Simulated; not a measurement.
# 5-layer 1T-SnSTe (AA) in a perpendicular field, part 2 of 4

Wanted: the out-of-plane response of the 5-layer 1T-SnSTe (AA). A positive field points along +c.

Plane-wave DFT, PBE-D3(BJ), built-in PAW.

So far. Step 2 (Relaxing the slab): The lattice constant a goes from 3.742 to 3.852 Å.

## 3. Atoms held, field 0, start network

A sawtooth potential applies the field, turning back in the middle of the vacuum. With the dipole correction the typed value is the field outside the slab. The induced dipole is small, so the SCF threshold is tight.

The cell differs from the one that the last finished run ended in (c 80.553 → 46.099 Å).

Contents of input.yaml:

```yaml
crystal:
  lattice:
    - [3.8520215441, 0.0, 0.0]
    - [-1.926010772, 3.3359485131, 0.0]
    - [0.0, 0.0, 46.0993875612]
  atoms:
    - { symbol: Te, position: [0.6666666667, 0.3333333333, 0.1952303594] }
    - { symbol: Sn, position: [0.0, 0.0, 0.2362659028] }
    - { symbol: S, position: [0.3333333333, 0.6666666667, 0.2675882428] }
    - { symbol: Te, position: [0.6666666667, 0.3333333333, 0.329599865] }
    - { symbol: Sn, position: [0.0, 0.0, 0.3706956882] }
    - { symbol: S, position: [0.3333333333, 0.6666666667, 0.4022184465] }
    - { symbol: Te, position: [0.6666666667, 0.3333333333, 0.4636709868] }
    - { symbol: Sn, position: [0.0, 0.0, 0.5048108899] }
    - { symbol: S, position: [0.3333333333, 0.6666666667, 0.5363214378] }
    - { symbol: Te, position: [0.6666666667, 0.3333333333, 0.5979453493] }
    - { symbol: Sn, position: [0.0, 0.0, 0.6389917737] }
    - { symbol: S, position: [0.3333333333, 0.6666666667, 0.6704927595] }
    - { symbol: Te, position: [0.6666666667, 0.3333333333, 0.7324360199] }
    - { symbol: Sn, position: [0.0, 0.0, 0.773701342] }
    - { symbol: S, position: [0.3333333333, 0.6666666667, 0.8047696406] }
kpoints:
  mp_grid: { grid: [12, 12, 1] }
  band_path:
    path: [[0, 0, 0], [0.5, 0, 0], [0.33333333, 0.33333333, 0], [0, 0, 0]]
    npoints: 16
hamiltonian:
  xc: pbe
  dispersion: d3bj
scf:
  occupations: { method: fermi_dirac, width: 0.05 }
  convergence: { dr2_threshold: 1.0e-10 }
efield:
  axis: 3
  dipole_correction: true
  ramp_position: 0.97
  ramp_width: 0.06
  amplitude: 0
output:
  dos: { projected: true, e_range: [-6, 5] }
  bader: true
  write_potential: true
  write_density: true
  volumetric_format: npy
  elf: true
```

Started as:

```console
> dft run input.yaml --threads 4 --pin off --max-ram 12288MiB --backend cpu --events-out ev --progress --plain --runs-dir out
```

Numbers of over 12 decimals in the logs are rounded to 6 here.

Output:

```text
[...]
Crystal: 15 atoms, lattice volume = 592.384 Å³
Basis set: ecut = 420 eV, 11591 PW (Γ)
Bands: 108, of which v1, the nominal top of the filled ones, is band 90 counted from 1 (89 counted from 0)
Symmetry: 6 space group operations
[...]
k-points: 19 of 144 (time reversal used)
[...]
SCF iter   1: F=—  HF=-69538.932393 eV  |F-HF|=—  |Δ(HF+E_count)|=         —  Δρ=6.12e-3  dr2=3.89e1  ethr=1.77e-3  p=-0.163 e·Å  D=-4.99e-2 V/Å  ΔV_dip=2.30 eV  dr2_dipole=4.89e1  V_vac-E_F(+/−)=6.23/3.93 eV  ⟨swp⟩=7.6  Hψ=8536  notcnv=0  defer=57
efield: sawtooth ramp at fractional position 0.9700 (set: `efield.ramp_position`, or a place that a band, a saddle search or an elastic batch's reference lends), width 0.0600; the density the first Hamiltonian is built on has a dipole p = -0.163 e·Å; the dipole correction subtracts the counter field D = -4.99e-2 V/Å, which shifts the + side's vacuum level by +2.30 eV against the − side's; the planar-averaged density in the ramp window peaks in size at 9.6e-6 e/Å³
[...]
SCF iter   2: F=—  HF=-69538.567646 eV  |F-HF|=—  |Δ(HF+E_count)|=   3.65e-1  Δρ=2.30e-3  dr2=6.51e-1  ethr=1.77e-3  p=-0.059 e·Å  D=-1.79e-2 V/Å  ΔV_dip=0.83 eV  dr2_dipole=1.38e-1  V_vac-E_F(+/−)=5.52/4.70 eV  ⟨swp⟩=2.0  Hψ=2476  notcnv=0  defer=142
[...]
SCF iter  11: F=-69538.542641 eV  HF=-69538.542641 eV  |F-HF|=1.02e-10  |Δ(HF+E_count)|=  2.91e-10  Δρ=5.21e-8  dr2=4.73e-11  ethr=1.00e-12  p=-0.055 e·Å  D=-1.69e-2 V/Å  ΔV_dip=0.78 eV  dr2_dipole=8.13e-12  V_vac-E_F(+/−)=5.52/4.74 eV  ⟨swp⟩=12.4  Hψ=8072  notcnv=0
SCF 1 converged in 11 iterations: F = -69538.542641 eV  dr2 = 4.73e-11
[...]
NSCF: frozen V_eff on 49 k-points
efield: sawtooth ramp at fractional position 0.9700 (kept from the solve that this one continues, or follows in the run), width 0.0600; the density the first Hamiltonian is built on has a dipole p = -0.055 e·Å; the dipole correction subtracts the counter field D = -1.69e-2 V/Å, which shifts the + side's vacuum level by +0.78 eV against the − side's; the planar-averaged density in the ramp window peaks in size at 2.8e-6 e/Å³
[...]
SCF converged after 11 iterations
Free energy (F): -69538.542641 eV
[...]
Internal energy: -69538.493143 eV  (E = F + TS)
E sigma→0 (E₀):  -69538.517892 eV
Entropy (-TS):   -0.049499 eV (-3.300 meV/atom)
Fermi energy:    4.204375 eV
Dipole field:    D = -0.016858 V/Å  (p = -0.055190 e·Å, saw-weighted, corrected)
Work function:   Φ+ = 5.5181 eV   Φ− = 4.7409 eV
Levels:          The Fermi level and band energies are counted from a zero that moves with the ramp; work functions are not
[...]
--- Band table (eV; the first three rows and the last of 19) ---
  k-point 0: bands = [... 86 lower, 4.4417, 4.4744, 4.4744, 4.4984, 4.4984, 4.6521, 5.0373, 5.3544, ... 14 higher]
  k-point 1: bands = [... 86 lower, 4.3028, 4.3493, 4.3880, 4.4158, 4.8625, 5.0389, 5.2780, 5.4781, ... 14 higher]
  k-point 2: bands = [... 86 lower, 4.0544, 4.1270, 4.1898, 4.2360, 5.1319, 5.2270, 5.3582, 5.4979, ... 14 higher]
  k-point 18: bands = [... 86 lower, 2.7277, 2.9124, 3.0985, 3.3894, 4.0975, 4.3574, 4.7032, 5.0506, ... 14 higher]
--- Bader charges: 15 sites ---
  site symbol  charge [e]  shift [e]
     0     Te     -0.4015     0.0001
     1     Sn      1.1240     0.0010
     2      S     -0.7854     0.0010
     3     Te     -0.3277     0.0000
     4     Sn      1.1098     0.0010
     5      S     -0.7856     0.0009
     6     Te     -0.3222     0.0000
     7     Sn      1.1086     0.0010
     8      S     -0.7879     0.0009
     9     Te     -0.3231     0.0000
    10     Sn      1.1119     0.0010
    11      S     -0.7858     0.0009
    12     Te     -0.3245     0.0000
    13     Sn      1.1401     0.0010
    14      S     -0.7509     0.0010
  estimated error of the sums over rays = 4.5e-4 e
```

It took 4.1 min on 4 threads of Arm Neoverse N1, shared host; peak memory 3.2 GiB; 16 min of CPU time.

This step gave:

* energy at zero smearing: -69538.5179 eV
* work function, upper face: 5.518 eV
* work function, lower face: 4.741 eV
* dipole along the normal: -0.05519 e·Å
* step between the vacuum levels: 0.7772 eV

Running mean over a fixed 2.7 Å (it still follows the layers) of the planar mean; the ramp of the sawtooth is left out. Electron's electrostatic potential energy less the Fermi level against z:

```tsv
z (Å)	electron's electrostatic potential energy less the Fermi level (eV)
4	4.74
5	4.74
6	4.67
7	3.58
8	1.70
9	-1.08
10	-2.09
11	-3.71
12	-2.81
13	-0.783
14	0.863
15	-0.548
16	-1.94
17	-3.51
18	-3.19
19	-1.15
20	0.501
21	-0.0718
22	-1.90
23	-3.23
24	-3.50
25	-1.53
26	0.148
27	0.372
28	-1.84
29	-2.87
30	-3.70
31	-1.92
32	-0.143
33	0.817
34	-1.56
35	-2.40
36	-3.72
37	-2.14
38	1.14
39	4.69
40	5.48
41	5.52
42	5.52
```

The density of states has structure finer than the step of the table below, so its rows give means over 0.25 eV, whole bins alone (the curve runs from -6 to 1.99 eV). Peaks (eV: height): -3.820: 15.1, -3.050: 14.4, -2.060: 13.8, -1.970: 13.9, -1.700: 14.8, -1.370: 14.2, -1.090: 19.0.

Density of states against energy, zero at the Fermi level; means over each step:

energy (eV), density of states (states/eV a cell) and a bar:
```
    -5.75        0.3 #
    -5.50        0.2 
    -5.25        2.6 #####
    -5.00        6.2 ############
    -4.75        8.4 #################
    -4.50        7.9 ################
    -4.25        7.2 ##############
    -4.00        9.1 ##################
    -3.75       11.4 #######################
    -3.50       11.3 #######################
    -3.25       13.3 ###########################
    -3.00       13.0 ##########################
    -2.75       10.7 #####################
    -2.50        8.8 ##################
    -2.25        9.8 ####################
    -2.00       11.3 #######################
    -1.75       10.8 ######################
    -1.50        9.9 ####################
    -1.25       10.2 ####################
    -1.00       15.0 ##############################
    -0.75        9.0 ##################
    -0.50        6.0 ############
    -0.25        5.2 ##########
     0.00        5.8 ############
     0.25        6.6 #############
     0.50        8.5 #################
     0.75        7.8 ################
     1.00        8.2 ################
     1.25        4.7 #########
     1.50        0.6 #
     1.75        0.0
```

Projected DOS per atom over height of the atomic layer and energy from the Fermi level. Layers: Te Sn S Te Sn S Te Sn S Te Sn S Te Sn S from below.

Ten even steps from '_' (0.00 states/eV) to '@' (1.64 states/eV), each cell a mean:
```
______________________________
________..____..____..____..__
::::::::::::::--::::--::::--::
----::----::----::----::------
----::--::::--::::--::::--::::
==....==....==....--....--....
==____==__..==__..==__..==____
**__::##__::##__--##__::##__::
%%__==@@__++@@__++@@__++@@__==
##__==**__==**__==**..==%%__**
@@..++++..--**..==**..--++__**
**..**++..**==..**==..**--..##
--..++--..++--..**--..**::..##
--::**--::%%--::%%--::%%----@@
----@@----%%----%%----%%----##
----##==--**----**==--**----++
::::++::::++::::++::::++::::==
..::--::::--::::--::::==::::--
----==------------------------
..::::::..::....::::::::....__
______________________________
______________________________
```
Columns: height of the atomic layer (Å) from 9 to 37.1 (not evenly spaced); rows upwards: energy from the Fermi level (eV) from -5.96 to 1.96.

The electronic bands at the labelled points (eV, zero at the Fermi level):

```tsv
point	band 87	band 88	band 89	band 90	band 91	band 92	band 93	band 94
Γ	0.24	0.27	0.27	0.29	0.29	0.45	0.83	1.15
halfway	-0.44	-0.34	-0.25	-0.18	0.37	0.57	0.82	1.05
M	-0.91	-0.77	-0.64	-0.54	-0.42	-0.34	-0.22	0.08
halfway	-1.40	-1.37	-1.15	-1.05	0.33	0.42	0.49	0.54
K	-1.48	-1.29	-1.11	-0.81	-0.11	0.15	0.50	0.85
halfway	-0.95	-0.79	-0.71	-0.69	1.04	1.06	1.09	1.15
Γ	0.24	0.27	0.27	0.29	0.29	0.45	0.83	1.15
```

Valence density in the ca plane at fractional y = 0.000, with atoms of Sn within 0.2 Å of it. It is the smooth field of the valence electrons, not physical close to the nuclei.

Ten steps, logarithmic in the rise over the least value, from '0' (0 e/Å³) to '9' (14 e/Å³), each cell a mean:
```
00000000000000000000112589742100000001125898
00000000000000000001112356531100000011123565
00000000000000000011122222221110000111222222
00000000000000000112222111122211001122221111
00000000000000000122222111122221001222221111
00000000000000000122222111112211001222221111
00000000000000000112222122222111001122221122
00000000000000000011112234321100000111122343
00000000000000000000112477632100000001124776
00000000000000000000013699852100000000136998
```
Columns run along c (16.0 Å, from fractional 0.04 to 0.39 of the cell), rows up along a (3.9 Å). Atoms in or near the plane, at fractional coordinates: Sn at (0.24, 0.00), Sn at (0.37, 0.00).

Electrostatic potential energy in the ca plane at fractional y = 0.000, with atoms of Sn within 0.2 Å of it. With pseudopotentials it is smooth inside the atoms' cores, unlike the true potential.

Values in units of 1e0 eV, 6 rows by 16 columns, each cell a mean:
```
 9.3  9.3  9.3  9.2  9.2  9.0  8.3  5.9 -5.6 -1.3  0.2  8.3  8.4  6.8 -5.3  1.8
 9.3  9.3  9.3  9.2  9.2  8.9  6.8  4.3 -0.6 -4.9  4.8  8.1  7.4  4.4  1.4 -5.9
 9.3  9.3  9.3  9.2  9.2  8.7  4.4 -1.0  5.1  5.5  4.3  7.2  5.8 -1.4  4.3  5.5
 9.3  9.3  9.3  9.2  9.2  8.8  5.0  0.6  4.5  4.2  4.7  7.4  6.2  0.3  4.1  4.0
 9.3  9.3  9.3  9.2  9.2  9.0  7.4  5.3 -4.0 -8.1  3.9  8.3  7.8  5.6 -1.2 -8.9
 9.3  9.3  9.3  9.2  9.2  9.1  8.4  5.9 -4.0  3.0 -1.0  8.3  8.5  6.9 -5.1  7.1
```
Columns run along c (16.0 Å, from fractional 0.04 to 0.39 of the cell; values clipped at the 3rd and 97th percentile), rows up along a (3.9 Å). Atoms in or near the plane, at fractional coordinates: Sn at (0.24, 0.00), Sn at (0.37, 0.00).

ELF in the ca plane at fractional y = 0.000, with atoms of Sn within 0.2 Å of it. It is the smooth field of the valence electrons, not physical close to the nuclei.

Ten even steps from '0' (0.00) to '9' (0.72), each cell a mean:
```
00000000000000013330013320000000133300033200
00000000000122334443233321000123344432333310
00000000002467777643334565201367776433345653
00000000014799888753236898511588887533368985
00000000125899878742137999612698787521369997
00000000025899888752236999611698887522368996
00000000013578888753335777411488887533357774
00000000001234555543333443100245555443334431
00000000000001123431123321000011234320233210
00000000000000013320003320000000123300033200
```
Columns run along c (16.0 Å, from fractional 0.08 to 0.43 of the cell), rows up along a (3.9 Å). Atoms in or near the plane, at fractional coordinates: Sn at (0.24, 0.00), Sn at (0.37, 0.00).

The work function of the upper face is 5.52 eV.

## 4. Single point, field 0.1 V/Å

input.yaml, as its differences from that of step 3:

```diff
@@ -37,6 +37,4 @@
   ramp_width: 0.06
-  amplitude: 0
+  amplitude: 0.1
 output:
-  dos: { projected: true, e_range: [-6, 5] }
-  bader: true
   write_potential: true
@@ -44,2 +42 @@
   volumetric_format: npy
-  elf: true
```

Output:

```text
[...]
Crystal: 15 atoms, lattice volume = 592.384 Å³
Basis set: ecut = 420 eV, 11591 PW (Γ)
Bands: 108, of which v1, the nominal top of the filled ones, is band 90 counted from 1 (89 counted from 0)
Symmetry: 6 space group operations
[...]
k-points: 19 of 144 (time reversal used)
[...]
k-point 0: bands = [... 86 lower, 4.4319, 4.4665, 4.4665, 4.4906, 4.4906, 4.6451, 5.0310, 5.3483, ... 14 higher]
  k-point 1: bands = [... 86 lower, 4.2935, 4.3397, 4.3803, 4.4081, 4.8538, 5.0317, 5.2716, 5.4720, ... 14 higher]
  k-point 2: bands = [... 86 lower, 4.0452, 4.1176, 4.1821, 4.2283, 5.1229, 5.2179, 5.3506, 5.4926, ... 14 higher]
  k-point 18: bands = [... 86 lower, 2.7182, 2.9058, 3.0899, 3.3813, 4.0891, 4.3490, 4.6951, 5.0435, ... 14 higher]
[key lines of the parts left out:]
SCF converged after 12 iterations
Free energy (F): -69538.547866 eV
Fermi energy:    4.196257 eV
Dipole field:    D = 0.048777 V/Å  (p = 0.159682 e·Å, saw-weighted, corrected)
```

Run time: 3.6 min. Hardware: 4 threads; peak memory 2.8 GiB; 14 min of CPU time.

The dipole is 0.160 e·Å, 0.215 e·Å from its value without field.

## 5. Atoms held, field -0.1 V/Å

input.yaml, as its differences from that of step 4:

```diff
@@ -37,3 +37,3 @@
   ramp_width: 0.06
-  amplitude: 0.1
+  amplitude: -0.1
 output:
```

Output:

```text
[...]
Crystal: 15 atoms, lattice volume = 592.384 Å³
Basis set: ecut = 420 eV, 11591 PW (Γ)
Bands: 108, of which v1, the nominal top of the filled ones, is band 90 counted from 1 (89 counted from 0)
Symmetry: 6 space group operations
[...]
k-points: 19 of 144 (time reversal used)
[...]
k-point 0: bands = [... 86 lower, 4.4510, 4.4818, 4.4818, 4.5058, 4.5058, 4.6585, 5.0431, 5.3600, ... 14 higher]
  k-point 1: bands = [... 86 lower, 4.3115, 4.3585, 4.3954, 4.4230, 4.8705, 5.0454, 5.2838, 5.4839, ... 14 higher]
  k-point 2: bands = [... 86 lower, 4.0630, 4.1358, 4.1971, 4.2433, 5.1402, 5.2354, 5.3651, 5.5029, ... 14 higher]
  k-point 18: bands = [... 86 lower, 2.7367, 2.9186, 3.1066, 3.3971, 4.1053, 4.3652, 4.7108, 5.0573, ... 14 higher]
[key lines of the parts left out:]
SCF converged after 12 iterations
Free energy (F): -69538.558902 eV
Fermi energy:    4.211955 eV
Dipole field:    D = -0.082484 V/Å  (p = -0.270028 e·Å, saw-weighted, corrected)
```

Wall time 3.6 min (4 threads); peak memory 2.8 GiB; 14 min of CPU time.

The dipole is -0.270 e·Å, -0.215 e·Å from its value without field.

## 6. Single point, field 0.5 V/Å

input.yaml, as its differences from that of step 5:

```diff
@@ -35,5 +35,5 @@
   dipole_correction: true
-  ramp_position: 0.97
-  ramp_width: 0.06
-  amplitude: -0.1
+  ramp_position: 0.9375
+  ramp_width: 0.1179
+  amplitude: 0.5
 output:
```

Output:

```text
[...]
Crystal: 15 atoms, lattice volume = 592.384 Å³
Basis set: ecut = 420 eV, 11591 PW (Γ)
Bands: 108, of which v1, the nominal top of the filled ones, is band 90 counted from 1 (89 counted from 0)
Symmetry: 6 space group operations
[...]
k-points: 19 of 144 (time reversal used)
[...]
k-point 0: bands = [... 86 lower, 4.4193, 4.4614, 4.4614, 4.4860, 4.4860, 4.6415, 5.0312, 5.3504, ... 14 higher]
  k-point 1: bands = [... 86 lower, 4.2813, 4.3274, 4.3755, 4.4040, 4.8415, 5.0274, 5.2719, 5.4745, ... 14 higher]
  k-point 2: bands = [... 86 lower, 4.0332, 4.1063, 4.1777, 4.2238, 5.1107, 5.2054, 5.3451, 5.4980, ... 14 higher]
  k-point 18: bands = [... 86 lower, 2.7062, 2.9060, 3.0827, 3.3749, 4.0807, 4.3404, 4.6882, 5.0417, ... 14 higher]
[key lines of the parts left out:]
SCF converged after 12 iterations
Free energy (F): -69538.783685 eV
Fermi energy:    4.189082 eV
Dipole field:    D = 0.311441 V/Å  (p = 1.019571 e·Å, saw-weighted, corrected)
```

Elapsed: 3.6 min, on 4 threads; peak memory 2.8 GiB.

The dipole is 1.02 e·Å, 1.07 e·Å from its value without field.

## 7. Atoms held, field -0.3 V/Å

input.yaml, as its differences from that of step 6:

```diff
@@ -35,6 +35,8 @@
   dipole_correction: true
-  ramp_position: 0.9375
-  ramp_width: 0.1179
-  amplitude: 0.5
+  ramp_position: 0.97
+  ramp_width: 0.06
+  amplitude: -0.3
 output:
+  dos: { projected: true, e_range: [-6, 5] }
+  bader: true
   write_potential: true
@@ -42 +44,2 @@
   volumetric_format: npy
+  elf: true
```

Output:

```text
[...]
Crystal: 15 atoms, lattice volume = 592.384 Å³
Basis set: ecut = 420 eV, 11591 PW (Γ)
Bands: 108, of which v1, the nominal top of the filled ones, is band 90 counted from 1 (89 counted from 0)
Symmetry: 6 space group operations
[...]
k-points: 19 of 144 (time reversal used)
[...]
1     Sn      1.1239     0.0010
     2      S     -0.7862     0.0010
     3     Te     -0.3273     0.0000
     4     Sn      1.1100     0.0010
     5      S     -0.7856     0.0009
     6     Te     -0.3223     0.0000
     7     Sn      1.1086     0.0010
[...]
11      S     -0.7863     0.0009
    12     Te     -0.3240     0.0000
    13     Sn      1.1375     0.0010
    14      S     -0.7694     0.0010
  estimated error of the sums over rays = 4.4e-4 e
[key lines of the parts left out:]
SCF converged after 12 iterations
Free energy (F): -69538.655875 eV
Fermi energy:    4.225524 eV
Dipole field:    D = -0.213736 V/Å  (p = -0.699711 e·Å, saw-weighted, corrected)
```

Run time: 4.3 min. Hardware: 4 threads; peak memory 3.2 GiB.

The dipole is -0.700 e·Å, -0.645 e·Å from its value without field.

(Continued in part 3 of 4.)

[Logs are printed without paths, hosts, clocks, repeated set-up lines and the standing remarks that a program may print on its own settings, such as how far it seeks lower states.]

[Hosts, paths, dates, database ids (printed as entryN), source tags and the programs' standing remarks are cut or masked in the printed files.]

[Maps of the electrostatic potential energy from the program leave out the sawtooth potential of an applied field or a dipole correction, so their vacuum need not be flat; planar profiles and work functions include it.]

[The density of states shown here was stored with 400 of the rows of the run's finer table, so its peaks can read low, often by over a quarter, or be missed, and its means over a window can be off by a tenth or more.]
